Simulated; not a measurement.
# Cl on Ru(0001): change of the work function

Aim: the work function of Ru(0001) at several coverages of Cl (fcc site), and the dipole that each adsorbate carries.

Main program and level: unnamed code; plane-wave DFT, PBE, built-in PAW.

## (1) The starting structure

The cell holds 4 atoms: 4 Ru. Cell: a = 2.700 Å, b = 2.700 Å, c = 24.415 Å, α = 90.0°, β = 90.0°, γ = 60.0°. Vacuum lies along c.

## (2) The clean slab

The bare slab comes first, as the zero from which every change is counted. The two lowest layers are held at bulk places and the upper ones relax. The dipole correction removes the false field that a one-sided slab makes across the periodic vacuum, so each face gets a flat vacuum level of its own.

input.yaml

```yaml
crystal:
  lattice:
    - [2.7, 0.0, 0.0]
    - [1.35, 2.3382685902, 0.0]
    - [0.0, 0.0, 24.4152]
  atoms:
    - { symbol: Ru, position: [0.6666666667, 0.6666666667, 0.3686228251] }
    - { symbol: Ru, position: [0.0, 0.0, 0.4562076084] }
    - { symbol: Ru, position: [0.6666666667, 0.6666666667, 0.5437923916] }
    - { symbol: Ru, position: [0.0, 0.0, 0.6313771749] }
kpoints:
  mp_grid: { grid: [12, 12, 1] }
hamiltonian:
  xc: pbe
scf:
  occupations: { method: fermi_dirac, width: 0.1 }
  convergence: { dr2_threshold: 1.0e-08 }
efield:
  axis: 3
  dipole_correction: true
  ramp_position: 0.97
  ramp_width: 0.06
relax:
  f_tol: 0.02
  max_steps: 60
  constraints: [{ sites: [0, 1] }]
output:
  write_potential: true
  write_density: true
  volumetric_format: npy
```

Run with:

```
dft run input.yaml --threads 4 --pin off --max-ram 16384MiB --backend cpu --events-out ev --progress --plain --runs-dir out
```

Numbers of over 12 decimals in the logs are rounded to 6 here.

The program printed:

```text
Engine: dft, aarch64-unknown-linux-gnu
Pseudopotentials: kind: paw
Pseudopotential: Ru, paw, valence charge 16, recommended cutoff 420 eV (normal), Ru.paw
Functional definition: PBE
  parameter kappa = 0.804
  parameter beta = 0.066725
  exchange = pbe_x(kappa = kappa, mu = beta*pi^2/3)
  correlation = pbe_c(beta = beta)
Crystal: 4 atoms, lattice volume = 154.141 Å³
Basis set: ecut = 420 eV, 3063 PW (Γ), exchange–correlation on 40×40×360 points (8 copies of the dense FFT grid, shifted against one another)
Bands: 39, of which v1, the nominal top of the filled ones, is band 32 counted from 1 (31 counted from 0)
Symmetry: 6 space group operations
k-points: 19 of 144 (time reversal used)
Non-local potential: Ru, projectors of the file, l = 0: 3, l = 1: 2, l = 2: 2, l = 3: 1
PAW form: soft (Blöchl's): semilocal exchange-correlation on the pseudo side does not see the compensation charge
PAW one-centre angular grid: Ru, 590 points (default); XC on 64 Gauss nodes
Initial density: superposition of atomic densities (neutral atoms: chi_scale 0, normalization atom), corrected by the library's trained network
Initial wavefunctions: pseudopotential atomic-orbital guess
Functional: x = pbe(κ = 0.804, μ = 0.219515), c = pbe(β = 0.066725)
SCF iter   1: F=—  HF=-23512.726011 eV  |F-HF|=—  |Δ(HF+E_count)|=         —  Δρ=8.02e-3  dr2=4.20e-1  ethr=1.77e-3  p=0.000 e·Å  D=2.55e-14 V/Å  ΔV_dip=-0.00 eV  dr2_dipole=4.18e-8  V_vac-E_F(+/−)=4.75/4.75 eV  ⟨swp⟩=7.4  Hψ=3258  notcnv=0
efield: sawtooth ramp at fractional position 0.9700 (set: `efield.ramp_position`, or a place that a band, a saddle search or an elastic batch's reference lends), width 0.0600; the density the first Hamiltonian is built on has a dipole p = 0.000 e·Å; the dipole correction subtracts the counter field D = 2.55e-14 V/Å, which shifts the + side's vacuum level by -0.00 eV against the − side's; the planar-averaged density in the ramp window peaks in size at 5.1e-6 e/Å³
preconditioner: auto → LDOS  [metal: Δε(μ)=0.040 eV  Ē_g=4.722 eV  σ=0.100 eV  W_gap=0.10  n_scr=18 (ndim 8)  ℏωp=16.9 eV  f_vac=0.584  D(μ)=4.50/eV (n_scr^D=16)  β→1.0]
SCF iter   2: F=—  HF=-23512.720745 eV  |F-HF|=—  |Δ(HF+E_count)|=   5.27e-3  Δρ=3.31e-3  dr2=3.80e-2  ethr=6.57e-4  p=-0.000 e·Å  D=-1.91e-5 V/Å  ΔV_dip=0.00 eV  dr2_dipole=4.73e-7  V_vac-E_F(+/−)=5.00/5.00 eV  ⟨swp⟩=1.5  Hψ=919  notcnv=0
SCF iter   3: F=—  HF=-23512.717886 eV  |F-HF|=—  |Δ(HF+E_count)|=   2.86e-3  Δρ=6.79e-4  dr2=8.55e-4  ethr=5.94e-5  p=-0.000 e·Å  D=-7.45e-6 V/Å  ΔV_dip=0.00 eV  dr2_dipole=3.12e-7  V_vac-E_F(+/−)=5.05/5.05 eV  ⟨swp⟩=2.0  Hψ=932  notcnv=0
SCF iter   4: F=—  HF=-23512.717814 eV  |F-HF|=—  |Δ(HF+E_count)|=   7.16e-5  Δρ=1.58e-4  dr2=1.09e-4  ethr=1.34e-6  p=-0.000 e·Å  D=-6.72e-6 V/Å  ΔV_dip=0.00 eV  dr2_dipole=3.71e-8  V_vac-E_F(+/−)=5.07/5.07 eV  ⟨swp⟩=2.1  Hψ=1171  notcnv=0
SCF iter   5: F=—  HF=-23512.717807 eV  |F-HF|=—  |Δ(HF+E_count)|=   7.22e-6  Δρ=5.25e-5  dr2=8.28e-6  ethr=1.71e-7  p=0.000 e·Å  D=1.09e-6 V/Å  ΔV_dip=-0.00 eV  dr2_dipole=6.52e-10  V_vac-E_F(+/−)=5.08/5.08 eV  ⟨swp⟩=2.2  Hψ=1114  notcnv=0
SCF iter   6: F=—  HF=-23512.717808 eV  |F-HF|=—  |Δ(HF+E_count)|=   7.84e-7  Δρ=2.85e-5  dr2=1.76e-6  ethr=1.29e-8  p=-0.000 e·Å  D=-2.98e-6 V/Å  ΔV_dip=0.00 eV  dr2_dipole=1.16e-11  V_vac-E_F(+/−)=5.09/5.09 eV  ⟨swp⟩=3.0  Hψ=1433  notcnv=0
SCF iter   7: F=—  HF=-23512.717807 eV  |F-HF|=—  |Δ(HF+E_count)|=   1.27e-7  Δρ=8.99e-6  dr2=2.28e-7  ethr=2.75e-9  p=0.000 e·Å  D=5.84e-8 V/Å  ΔV_dip=-0.00 eV  dr2_dipole=4.45e-11  V_vac-E_F(+/−)=5.09/5.09 eV  ⟨swp⟩=2.5  Hψ=1217  notcnv=0
SCF iter   8: F=—  HF=-23512.717808 eV  |F-HF|=—  |Δ(HF+E_count)|=   1.93e-7  Δρ=3.54e-6  dr2=2.81e-8  ethr=3.56e-10  p=-0.000 e·Å  D=-1.02e-7 V/Å  ΔV_dip=0.00 eV  dr2_dipole=1.70e-14  V_vac-E_F(+/−)=5.09/5.09 eV  ⟨swp⟩=2.8  Hψ=1346  notcnv=0
SCF iter   9: F=-23512.717808 eV  HF=-23512.717808 eV  |F-HF|=1.65e-9  |Δ(HF+E_count)|=   2.22e-8  Δρ=1.12e-6  dr2=1.93e-9  ethr=1.56e-11  p=-0.000 e·Å  D=-1.49e-7 V/Å  ΔV_dip=0.00 eV  dr2_dipole=2.06e-13  V_vac-E_F(+/−)=5.09/5.09 eV  ⟨swp⟩=10.6  Hψ=5507  notcnv=0
SCF 1 converged in 9 iterations: F = -23512.717808 eV  dr2 = 1.93e-9
  greatest PAW one-centre occupation: 0.998 electrons in one spin orbital (limit 2), on the Ru atom at site 3 (counted from 0), in its partial waves of l = 0
relax step   1: F+E_penalty+E_count = -23512.71780769 eV  Δ(F+E_penalty+E_count) = +0.000e0 eV  max|allowed force component| = 5.365e-1 eV/Å  Δτ_max = 0.0000 Å  (9 SCF iters, accepted)
Initial density: handed on by an earlier stage of this run
Initial wavefunctions: those handed on with the density
iter 1 solved again at ethr=2.79e-4 eV; its pass at ethr=3.10e-3 eV (dr2=1.79e-1 eV) is discarded
SCF iter   1: F=—  HF=-23512.732681 eV  |F-HF|=—  |Δ(HF+E_count)|=         —  Δρ=4.18e-3  dr2=1.61e-1  ethr=2.79e-4  p=-0.000 e·Å  D=-3.92e-8 V/Å  ΔV_dip=0.00 eV  dr2_dipole=5.05e-2  V_vac-E_F(+/−)=5.08/5.08 eV  ⟨swp⟩=1.4  Hψ=2246  notcnv=0
efield: sawtooth ramp at fractional position 0.9700 (set: `efield.ramp_position`, or a place that a band, a saddle search or an elastic batch's reference lends), width 0.0600; the density the first Hamiltonian is built on has a dipole p = -0.000 e·Å; the dipole correction subtracts the counter field D = -3.92e-8 V/Å, which shifts the + side's vacuum level by +0.00 eV against the − side's; the planar-averaged density in the ramp window peaks in size at 1.2e-6 e/Å³
preconditioner: auto → LDOS  [metal: Δε(μ)=0.011 eV  Ē_g=4.777 eV  σ=0.100 eV  W_gap=0.03  n_scr=18 (ndim 8)  ℏωp=16.9 eV  f_vac=0.589  D(μ)=4.80/eV (n_scr^D=18)  β→1.0]
SCF iter   2: F=—  HF=-23512.729634 eV  |F-HF|=—  |Δ(HF+E_count)|=   3.05e-3  Δρ=1.47e-3  dr2=8.73e-3  ethr=2.51e-4  p=0.001 e·Å  D=1.54e-3 V/Å  ΔV_dip=-0.04 eV  dr2_dipole=1.08e-3  V_vac-E_F(+/−)=5.04/5.07 eV  ⟨swp⟩=1.8  Hψ=865  notcnv=0
SCF iter   3: F=—  HF=-23512.729688 eV  |F-HF|=—  |Δ(HF+E_count)|=   5.40e-5  Δρ=1.46e-3  dr2=8.06e-3  ethr=1.36e-5  p=0.002 e·Å  D=1.78e-3 V/Å  ΔV_dip=-0.04 eV  dr2_dipole=1.74e-4  V_vac-E_F(+/−)=5.04/5.08 eV  ⟨swp⟩=2.9  Hψ=1565  notcnv=0
SCF iter   4: F=—  HF=-23512.727755 eV  |F-HF|=—  |Δ(HF+E_count)|=   1.93e-3  Δρ=1.69e-4  dr2=7.46e-5  ethr=1.26e-5  p=0.001 e·Å  D=1.75e-3 V/Å  ΔV_dip=-0.04 eV  dr2_dipole=2.30e-6  V_vac-E_F(+/−)=5.03/5.07 eV  ⟨swp⟩=2.4  Hψ=1137  notcnv=0
SCF iter   5: F=—  HF=-23512.727757 eV  |F-HF|=—  |Δ(HF+E_count)|=   2.03e-6  Δρ=6.38e-5  dr2=1.06e-5  ethr=1.17e-7  p=0.001 e·Å  D=1.73e-3 V/Å  ΔV_dip=-0.04 eV  dr2_dipole=2.00e-7  V_vac-E_F(+/−)=5.03/5.07 eV  ⟨swp⟩=3.2  Hψ=1576  notcnv=0
SCF iter   6: F=—  HF=-23512.727763 eV  |F-HF|=—  |Δ(HF+E_count)|=   5.90e-6  Δρ=2.64e-5  dr2=1.28e-6  ethr=1.66e-8  p=0.001 e·Å  D=1.75e-3 V/Å  ΔV_dip=-0.04 eV  dr2_dipole=6.23e-9  V_vac-E_F(+/−)=5.03/5.07 eV  ⟨swp⟩=2.3  Hψ=1096  notcnv=0
SCF iter   7: F=—  HF=-23512.727764 eV  |F-HF|=—  |Δ(HF+E_count)|=   6.93e-7  Δρ=6.73e-6  dr2=1.28e-7  ethr=2.01e-9  p=0.002 e·Å  D=1.77e-3 V/Å  ΔV_dip=-0.04 eV  dr2_dipole=1.80e-8  V_vac-E_F(+/−)=5.03/5.07 eV  ⟨swp⟩=3.2  Hψ=1481  notcnv=0
SCF iter   8: F=—  HF=-23512.727764 eV  |F-HF|=—  |Δ(HF+E_count)|=   1.54e-7  Δρ=2.57e-6  dr2=1.73e-8  ethr=2.01e-10  p=0.002 e·Å  D=1.76e-3 V/Å  ΔV_dip=-0.04 eV  dr2_dipole=5.74e-11  V_vac-E_F(+/−)=5.03/5.07 eV  ⟨swp⟩=2.6  Hψ=1265  notcnv=0
SCF iter   9: F=-23512.727764 eV  HF=-23512.727764 eV  |F-HF|=1.10e-8  |Δ(HF+E_count)|=   8.54e-8  Δρ=8.42e-7  dr2=1.45e-9  ethr=1.56e-11  p=0.002 e·Å  D=1.77e-3 V/Å  ΔV_dip=-0.04 eV  dr2_dipole=8.76e-11  V_vac-E_F(+/−)=5.03/5.07 eV  ⟨swp⟩=10.9  Hψ=5451  notcnv=0
SCF 2 converged in 9 iterations: F = -23512.727764 eV  dr2 = 1.45e-9
relax step   2: F+E_penalty+E_count = -23512.72776402 eV  Δ(F+E_penalty+E_count) = -9.956e-3 eV  max|allowed force component| = 2.640e-1 eV/Å  Δτ_max = 0.0631 Å  (9 SCF iters, accepted)
SCF iter   1: F=—  HF=-23512.732127 eV  |F-HF|=—  |Δ(HF+E_count)|=         —  Δρ=2.15e-3  dr2=4.13e-2  ethr=5.39e-4  p=0.002 e·Å  D=1.77e-3 V/Å  ΔV_dip=-0.04 eV  dr2_dipole=1.13e-2  V_vac-E_F(+/−)=5.03/5.08 eV  ⟨swp⟩=2.5  Hψ=1222  notcnv=0
efield: sawtooth ramp at fractional position 0.9700 (set: `efield.ramp_position`, or a place that a band, a saddle search or an elastic batch's reference lends), width 0.0600; the density the first Hamiltonian is built on has a dipole p = 0.002 e·Å; the dipole correction subtracts the counter field D = 1.77e-3 V/Å, which shifts the + side's vacuum level by -0.04 eV against the − side's; the planar-averaged density in the ramp window peaks in size at 1.5e-6 e/Å³
preconditioner: auto → LDOS  [metal: Δε(μ)=0.014 eV  Ē_g=4.748 eV  σ=0.100 eV  W_gap=0.03  n_scr=18 (ndim 8)  ℏωp=16.9 eV  f_vac=0.586  D(μ)=4.73/eV (n_scr^D=18)  β→1.0]
SCF iter   2: F=—  HF=-23512.731430 eV  |F-HF|=—  |Δ(HF+E_count)|=   6.97e-4  Δρ=7.28e-4  dr2=2.45e-3  ethr=6.45e-5  p=0.001 e·Å  D=1.56e-3 V/Å  ΔV_dip=-0.04 eV  dr2_dipole=5.81e-4  V_vac-E_F(+/−)=5.04/5.08 eV  ⟨swp⟩=1.3  Hψ=911  notcnv=0
SCF iter   3: F=—  HF=-23512.731343 eV  |F-HF|=—  |Δ(HF+E_count)|=   8.72e-5  Δρ=6.75e-4  dr2=1.60e-3  ethr=3.83e-6  p=0.001 e·Å  D=1.09e-3 V/Å  ΔV_dip=-0.03 eV  dr2_dipole=1.21e-4  V_vac-E_F(+/−)=5.05/5.07 eV  ⟨swp⟩=3.1  Hψ=1548  notcnv=0
SCF iter   4: F=—  HF=-23512.731020 eV  |F-HF|=—  |Δ(HF+E_count)|=   3.23e-4  Δρ=9.48e-5  dr2=2.67e-5  ethr=2.50e-6  p=0.001 e·Å  D=1.20e-3 V/Å  ΔV_dip=-0.03 eV  dr2_dipole=7.96e-8  V_vac-E_F(+/−)=5.05/5.07 eV  ⟨swp⟩=2.0  Hψ=1076  notcnv=0
SCF iter   5: F=—  HF=-23512.731020 eV  |F-HF|=—  |Δ(HF+E_count)|=   6.03e-7  Δρ=2.91e-5  dr2=1.95e-6  ethr=4.17e-8  p=0.001 e·Å  D=1.21e-3 V/Å  ΔV_dip=-0.03 eV  dr2_dipole=2.55e-7  V_vac-E_F(+/−)=5.04/5.07 eV  ⟨swp⟩=3.1  Hψ=1467  notcnv=0
SCF iter   6: F=—  HF=-23512.731025 eV  |F-HF|=—  |Δ(HF+E_count)|=   4.88e-6  Δρ=1.06e-5  dr2=2.20e-7  ethr=3.05e-9  p=0.001 e·Å  D=1.21e-3 V/Å  ΔV_dip=-0.03 eV  dr2_dipole=2.08e-9  V_vac-E_F(+/−)=5.05/5.07 eV  ⟨swp⟩=2.2  Hψ=1072  notcnv=0
SCF iter   7: F=—  HF=-23512.731026 eV  |F-HF|=—  |Δ(HF+E_count)|=   3.04e-7  Δρ=3.59e-6  dr2=4.54e-8  ethr=3.44e-10  p=0.001 e·Å  D=1.20e-3 V/Å  ΔV_dip=-0.03 eV  dr2_dipole=5.43e-9  V_vac-E_F(+/−)=5.05/5.07 eV  ⟨swp⟩=2.9  Hψ=1360  notcnv=0
SCF iter   8: F=-23512.731026 eV  HF=-23512.731026 eV  |F-HF|=2.10e-8  |Δ(HF+E_count)|=   4.07e-8  Δρ=1.12e-6  dr2=4.97e-9  ethr=1.56e-11  p=0.001 e·Å  D=1.20e-3 V/Å  ΔV_dip=-0.03 eV  dr2_dipole=1.47e-10  V_vac-E_F(+/−)=5.05/5.08 eV  ⟨swp⟩=10.9  Hψ=5658  notcnv=0
SCF 3 converged in 8 iterations: F = -23512.731026 eV  dr2 = 4.97e-9
relax step   3: F+E_penalty+E_count = -23512.73102571 eV  Δ(F+E_penalty+E_count) = -3.262e-3 eV  max|allowed force component| = 1.726e-2 eV/Å  Δτ_max = 0.0292 Å  (8 SCF iters, accepted)
NSCF: frozen V_eff on 19 k-points
the band table was solved once a step of the walk had ended and its energy, with any forces and stress, was formed, with the checks that follow a solve (3207 applications of the Hamiltonian). They found nothing against the state; the energy, forces and stress were not computed again (output.eigenvalues in the input reference)
WARN: The input density's exchange-correlation potential varies sharply where the density is thin. Do not read a vacuum level from v_tot or v_xc, or from such a field of the output density. On a cell that repeats whose density bears no net charge and no dipole along the vacuum's axis use v_es (v_loc + v_h of the components); under efield.dipole_correction with no amplitude use v_es + v_field, which holds any external [...]
SCF converged after 8 iterations
Free energy (F): -23512.731026 eV
Harris-Foulkes:  -23512.731026 eV  (|F-HF|=2.10e-8)
Internal energy: -23512.573717 eV  (E = F + TS)
E sigma→0 (E₀):  -23512.652371 eV
Entropy (-TS):   -0.157309 eV (-39.327 meV/atom)
Fermi energy:    5.070094 eV
Dipole field:    D = 0.001218 V/Å  (p = 0.001038 e·Å, saw-weighted, corrected)
Work function:   Φ+ = 5.0457 eV   Φ− = 5.0754 eV
Levels:          The Fermi level and band energies are counted from a zero that moves with the ramp; work functions are not
--- Per-component energies (eV) ---
  E_band       = -1382.396250
  E_kinetic    = 2053.424202
  E_local      = -108450.119539  (includes V_loc(G=0)·N_el)
  E_nonlocal   = 1374.134429
  E_hartree    = 52740.331170
  E_xc         = -759.224491
  E_vxc        = -952.769082  (∫ρ·V_xc dr)
  E_paw        = -13843.557206  (= ΣΔE_a)
  E_vpaw       = -887.740778  (= ΣTr[D̂ρ^β])
  E_aug_tail   = -0.000773  (compensation charges beyond the density's cutoff)
  E_efield     = 0.000001  (sawtooth field / dipole correction)
  E_vefield    = 0.000284  (∫n·V_field dr)
  E_ewald      = 43372.438490
  E_smearing   = -0.157309  (= −TS)
  E_closure    = -0.000000  (closes the sum)
  Σ components = -23512.731026   (vs F -23512.731026, Δ=0.00e0)
--- Forces (eV/Å), atoms counted from 1 ---
  atom   1  Ru     0.00000000    -0.00000000     0.47191100
  atom   2  Ru    -0.00000000     0.00000000    -0.45864794
  atom   3  Ru    -0.00000000    -0.00000000    -0.01725956
  atom   4  Ru    -0.00000000    -0.00000000     0.00398370
  max |Σ_I F_I| component: 1.28e-5 eV/Å
--- Band table (eV; the first three rows and the last of 19) ---
  k-point 0: bands = [... 28 lower, 3.1032, 3.1032, 3.3035, 4.2564, 4.2564, 5.1708, 5.2356, 5.2356, ... 3 higher]
  k-point 1: bands = [... 28 lower, 3.1352, 3.2707, 3.3655, 4.0857, 4.2001, 4.6895, 4.9614, 5.1771, ... 3 higher]
  k-point 2: bands = [... 28 lower, 3.2004, 3.4733, 3.6256, 3.7607, 4.0789, 4.3168, 4.8058, 5.0858, ... 3 higher]
  k-point 18: bands = [... 28 lower, 3.0217, 3.8651, 4.4540, 5.7029, 5.7380, 5.7613, 6.1990, 6.2368, ... 3 higher]
--- Relaxed structure (3 steps of the walk, 3 accepted, 0 SCFs on fresh bases) ---
  F+E_penalty+E_count = -23512.73102571 eV   max|allowed force component| = 1.726e-2 eV/Å
  atoms:
    - { symbol: Ru, position: [0.666667, 0.666667, 0.3686228251] }
    - { symbol: Ru, position: [0.0, 0.0, 0.456208] }
    - { symbol: Ru, position: [0.666667, 0.666667, 0.544587] }
    - { symbol: Ru, position: [-1.39364845673726e-18, 0, 0.629989] }
```

Wall time 10 s (4 threads of Arm Neoverse V1, shared host); peak memory 0.46 GiB; 39 s of CPU time.

Relaxation path:

```tsv
step	energy less that of the first step (eV)	largest force component (eV/Å)
1	0.0000	0.5365
2	-0.0100	0.2640
3	-0.0132	0.0173
```

Forces are held to the 6 operations that the run works with; a distortion that breaks them can't arise in this run.

The atoms that moved most (Å):

```tsv
atom	dx	dy	dz	length
Ru4	0.000	0.000	-0.034	0.034
Ru3	0.000	0.000	0.019	0.019
```

The relaxed structure:

```xyz
4
Lattice="2.7000 0.0000 0.0000 1.3500 2.3383 0.0000 0.0000 0.0000 24.4152" Properties=species:S:1:pos:R:3
Ru    2.7000    1.5588    9.0000
Ru    0.0000    0.0000   11.1384
Ru    2.7000    1.5588   13.2962
Ru    0.0000    0.0000   15.3813
```

Numbers from this step:

```yaml
energy_at_zero_smearing: -23512.6524 eV
work_function_upper_face: 5.046 eV
work_function_lower_face: 5.075 eV
dipole_along_the_normal: 0.001038 e·Å
step_between_the_vacuum_levels: -0.02975 eV
```

Running mean over 2.138 Å of the planar mean; the ramp of the sawtooth is left out. Electron's electrostatic potential energy less the Fermi level against z:

```tsv
z (Å)	electron's electrostatic potential energy less the Fermi level (eV)
3.0	5.08
3.5	5.07
4.0	5.07
4.5	5.07
5.0	5.07
5.5	5.05
6.0	4.98
6.5	4.76
7.0	3.94
7.5	0.744
8.0	-6.27
8.5	-12.3
9.0	-14.2
9.5	-14.5
10.0	-14.6
10.5	-14.7
11.0	-14.8
11.5	-14.8
12.0	-14.6
12.5	-14.7
13.0	-14.9
13.5	-15.0
14.0	-15.4
14.5	-15.4
15.0	-14.8
15.5	-14.1
16.0	-11.4
16.5	-4.48
17.0	1.85
17.5	4.21
18.0	4.81
18.5	4.98
19.0	5.03
19.5	5.04
20.0	5.04
20.5	5.05
21.0	5.05
```

The relaxation took 3 steps and lowered the energy by 0.013 eV; the largest force on the free atoms ends at 0.017 eV/Å.

The work function of the upper face is 5.05 eV.

[end of part 1 of 4]

[Logs are printed without paths, hosts, clocks, repeated set-up lines and the standing remarks that a program may print on its own settings, such as how far it seeks lower states.]

[Hosts, paths, dates, database ids (printed as entryN), source tags and the programs' standing remarks are cut or masked in the printed files.]

[Maps of the electrostatic potential energy from the program leave out the sawtooth potential of an applied field or a dipole correction, so their vacuum need not be flat; planar profiles and work functions include it.]
